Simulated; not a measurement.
# Al(110) / 1 × (1 Ag(110), 1 Al(110)) / Al(110): do interface resistances add?, part 2 of 2

Aim: resistance against the number of bilayers, first Al(110) / 1 × (1 Ag(110), 1 Al(110)) / Al(110).

unnamed code; plane-wave DFT, PBE, PAW files; ballistic transport by layer matching (Landauer), zero bias.

So far. Step 3 (With 2 films, bilayers 2): The conductance of the junction is 7.7e14 S/m², 17 % under the 9.3e14 S/m² of the last finished run. Step 4 (With 4 films, k-mesh 13×9×1, bilayers 4): The conductance of the junction is 6.5e14 S/m², 16 % under the 7.7e14 S/m² of the last finished run.

## Step 5: With 6 films, k-mesh 13×9×1, bilayers 6

The stack now holds 6 films; the k-mesh follows the cell, and the energies span -0.27 to 0.27 eV.

System of this step: Al(110) / 6 × (1 Ag(110), 1 Al(110)) / Al(110). The cell holds 23 atoms: 17 Al and 6 Ag. Cell: a = 2.862 Å, b = 4.048 Å, c = 33.255 Å, α = 86.5°, β = 87.5°, γ = 90.0°. It derives from Al and Ag. Regions: lead, 12 atoms (12 Al); films, 11 atoms (6 Ag and 5 Al). The structure is stacked along c, and the current runs across the ab planes.

File input.yaml:

```yaml
crystal:
  lattice:
    - [2.862347037, 0.0, 0.0]
    - [0.0, 4.04797, 0.0]
    - [1.4311735185, 2.023985, 33.1625901187]
  atoms:
    - { symbol: Al, position: [0.9892109338, 0.9892109338, 0.0215781324] }
    - { symbol: Al, position: [0.4676328014, 0.4676328014, 0.0647343971] }
    - { symbol: Al, position: [0.9460546691, 0.9460546691, 0.1078906618] }
    - { symbol: Al, position: [0.4244765367, 0.4244765367, 0.1510469266] }
    - { symbol: Al, position: [0.9028984043, 0.9028984043, 0.1942031913] }
    - { symbol: Al, position: [0.381320272, 0.381320272, 0.2373594561] }
    - { symbol: Ag, position: [0.85943356, 0.85943356, 0.28113288] }
    - { symbol: Al, position: [0.337546848, 0.337546848, 0.324906304] }
    - { symbol: Ag, position: [0.815660136, 0.815660136, 0.368679728] }
    - { symbol: Al, position: [0.293773424, 0.293773424, 0.412453152] }
    - { symbol: Ag, position: [0.771886712, 0.771886712, 0.456226576] }
    - { symbol: Al, position: [0.25, 0.25, 0.5] }
    - { symbol: Ag, position: [0.728113288, 0.728113288, 0.543773424] }
    - { symbol: Al, position: [0.206226576, 0.206226576, 0.587546848] }
    - { symbol: Ag, position: [0.684339864, 0.684339864, 0.631320272] }
    - { symbol: Al, position: [0.162453152, 0.162453152, 0.675093696] }
    - { symbol: Ag, position: [0.64056644, 0.64056644, 0.71886712] }
    - { symbol: Al, position: [0.118679728, 0.118679728, 0.7626405439] }
    - { symbol: Al, position: [0.5971015957, 0.5971015957, 0.8057968087] }
    - { symbol: Al, position: [0.0755234633, 0.0755234633, 0.8489530734] }
    - { symbol: Al, position: [0.5539453309, 0.5539453309, 0.8921093382] }
    - { symbol: Al, position: [0.0323671986, 0.0323671986, 0.9352656029] }
    - { symbol: Al, position: [0.5107890662, 0.5107890662, 0.9784218676] }
kpoints:
  mp_grid: { grid: [13, 9, 1] }
hamiltonian:
  xc: pbe
scf:
  occupations: { method: fermi_dirac, width: 0.1 }
output:
  transmission:
    leads: [[0, 1]]
    kmesh: [26, 18]
    e_range: [-0.27, 0.27]
    de: 0.036
  write_potential: true
  write_density: true
  volumetric_format: npy
```

The run is started by

```console
dft run input.yaml --threads 4 --pin off --max-ram 8192MiB --backend cpu --events-out ev --progress --plain --runs-dir out
```

Elapsed: 5.6 min, on 4 threads of Arm Neoverse V2, shared host; peak memory 2.1 GiB; 21 min of CPU time.

Numbers from this step:

```yaml
free_energy: -54681.0606 eV
energy_at_zero_smearing: -54680.9168 eV
fermi_energy: 10.69 eV
step_of_the_lead_s_potential: 19.2 meV
estimated_errors_of_the_lead_s_conductance: 0, 7, 0.2 % (band edges, k-mesh, distance from neutral)
lead_conductance_per_cell: 2.172 G₀
conductance_of_the_junction: 6.05e14 S/m²
junction_conductance_per_cell: 0.9046 G₀
estimated_errors_of_the_junction_s_conductance: 0.2, 0.1, 7.3, 6.8, 0.8 % (energy step, band edges, k-mesh, leads' steps, distance from neutral)
area_resistance_that_the_stack_adds_contact_term_taken_off_spin_by_spin: 0.9648 fΩ m²
```

Per spin. Table of transmission, zone mean by energy, zero at the Fermi level:

```csv
energy (eV),"transmission, zone mean"
-0.270,0.846
-0.234,0.864
-0.198,0.876
-0.162,0.854
-0.126,0.870
-0.090,0.882
-0.054,0.889
-0.018,0.897
0.018,0.910
0.054,0.924
0.090,0.938
0.126,0.960
0.162,1.01
0.198,1.02
0.234,1.04
0.270,1.05
```

The conductance of the junction is 6.0e14 S/m², 6.7 % under the 6.5e14 S/m² of the last finished run, within the error estimates, leads' steps apart, of 7.7 and 7.3 %.

## Step 6: With 8 films, k-mesh 13×9×1, bilayers 8

The stack now holds 8 films; the k-mesh follows the cell, and the energies span -0.27 to 0.27 eV.

System of this step: Al(110) / 8 × (1 Ag(110), 1 Al(110)) / Al(110). The cell holds 27 atoms: 19 Al and 8 Ag. Cell: a = 2.862 Å, b = 4.048 Å, c = 39.048 Å, α = 87.0°, β = 87.9°, γ = 90.0°. It derives from Al and Ag. Regions: lead, 12 atoms (12 Al); films, 15 atoms (8 Ag and 7 Al). The structure is stacked along c, and the current runs across the ab planes.

File input.yaml:

```yaml
crystal:
  lattice:
    - [2.862347037, 0.0, 0.0]
    - [0.0, 4.04797, 0.0]
    - [1.4311735185, 2.023985, 38.9691505903]
  atoms:
    - { symbol: Al, position: [0.9908185482, 0.9908185482, 0.0183629037] }
    - { symbol: Al, position: [0.4724556445, 0.4724556445, 0.0550887111] }
    - { symbol: Al, position: [0.9540927408, 0.9540927408, 0.0918145185] }
    - { symbol: Al, position: [0.4357298371, 0.4357298371, 0.1285403258] }
    - { symbol: Al, position: [0.9173669334, 0.9173669334, 0.1652661332] }
    - { symbol: Al, position: [0.3990040297, 0.3990040297, 0.2019919406] }
    - { symbol: Ag, position: [0.880378526, 0.880378526, 0.239242948] }
    - { symbol: Al, position: [0.3617530223, 0.3617530223, 0.2764939555] }
[... 15 atom lines left out ...]
    - { symbol: Al, position: [0.0642701629, 0.0642701629, 0.8714596742] }
    - { symbol: Al, position: [0.5459072592, 0.5459072592, 0.9081854815] }
    - { symbol: Al, position: [0.0275443555, 0.0275443555, 0.9449112889] }
    - { symbol: Al, position: [0.5091814518, 0.5091814518, 0.9816370963] }
kpoints:
  mp_grid: { grid: [13, 9, 1] }
hamiltonian:
  xc: pbe
scf:
  occupations: { method: fermi_dirac, width: 0.1 }
output:
  transmission:
    leads: [[0, 1]]
    kmesh: [26, 18]
    e_range: [-0.27, 0.27]
    de: 0.036
  write_potential: true
  write_density: true
  volumetric_format: npy
```

The job ended after 6.7 min (4 threads; peak memory 2.8 GiB).

Numbers from this step:

| Item | Value |
| --- | --- |
| free energy | -70937.1928 eV |
| energy at zero smearing | -70937.0220 eV |
| Fermi energy | 11.06 eV |
| step of the lead's potential | 19 meV |
| estimated errors of the lead's conductance | 0, 7, 0.1 % (band edges, k-mesh, distance from neutral) |
| lead conductance per cell | 2.173 G₀ |
| conductance of the junction | 6.26e14 S/m² |
| junction conductance per cell | 0.9355 G₀ |
| estimated errors of the junction's conductance | 0.1, 0.1, 8, 9.3, 0.9 % (energy step, band edges, k-mesh, leads' steps, distance from neutral) |
| area resistance that the stack adds (contact term taken off, spin by spin) | 0.9104 fΩ m² |

Per spin. The transmission, zone mean by energy, zero at the Fermi level:

| energy (eV) | transmission, zone mean |
| --- | --- |
| -0.270 | 0.762 |
| -0.234 | 0.769 |
| -0.198 | 0.784 |
| -0.162 | 0.788 |
| -0.126 | 0.803 |
| -0.090 | 0.857 |
| -0.054 | 0.878 |
| -0.018 | 0.943 |
| 0.018 | 0.962 |
| 0.054 | 0.959 |
| 0.090 | 0.941 |
| 0.126 | 0.957 |
| 0.162 | 0.957 |
| 0.198 | 0.961 |
| 0.234 | 0.994 |
| 0.270 | 1.01 |

The conductance of the junction is 6.3e14 S/m², 3.4 % over the 6.0e14 S/m² of the last finished run, within the error estimates, leads' steps apart, of 7.3 and 8 %.

## Step 7: The ladder

Times are for 4 threads of Arm Neoverse V2, shared host. The series side by side:

| no. | bilayers | area resistance that the stack adds (contact term taken off, spin by spin) (fΩ m²) | conductance of the junction (S/m²) | time | memory (GiB) |
| --- | --- | --- | --- | --- | --- |
| 1 | 1 | 0.3856 | 9.31e14 | 7.4 min | 1.0 |
| 2 | 2 | 0.6067 | 7.72e14 | 3.7 min | 1.3 |
| 3 | 4 | 0.8522 | 6.48e14 | 4.7 min | 1.4 |
| 4 | 6 | 0.9648 | 6.05e14 | 5.6 min | 2.1 |
| 5 | 8 | 0.9104 | 6.26e14 | 6.7 min | 2.8 |

## Step 8: What came out

* area resistance, 1 film: 0.386 fΩ m²
* area resistance, 2 films: 0.607 fΩ m²
* area resistance, 4 films: 0.852 fΩ m²
* area resistance, 6 films: 0.965 fΩ m²
* area resistance, 8 films: 0.910 fΩ m²

In words: The stack adds 0.39 fΩ m² with 1 film and 0.91 fΩ m² with 8. From 2 to 8 films it grows by 50 %. The last film adds -0.027 fΩ m², against 0.39 per film at the start: coherent reflections don't add like series resistors. Atoms sit on ideal sites and aren't relaxed. Ag(110) is compressed by 0.94 % in plane to fit Al(110), at its own atomic volume. 1 further run is left out: refused by the program, or repeats without effect or without named leads.

[Logs are printed without paths, hosts, clocks, repeated set-up lines and the standing remarks that a program may print on its own settings, such as how far it seeks lower states.]

[Hosts, paths, dates, database ids (printed as entryN), source tags and the programs' standing remarks are cut or masked in the printed files.]
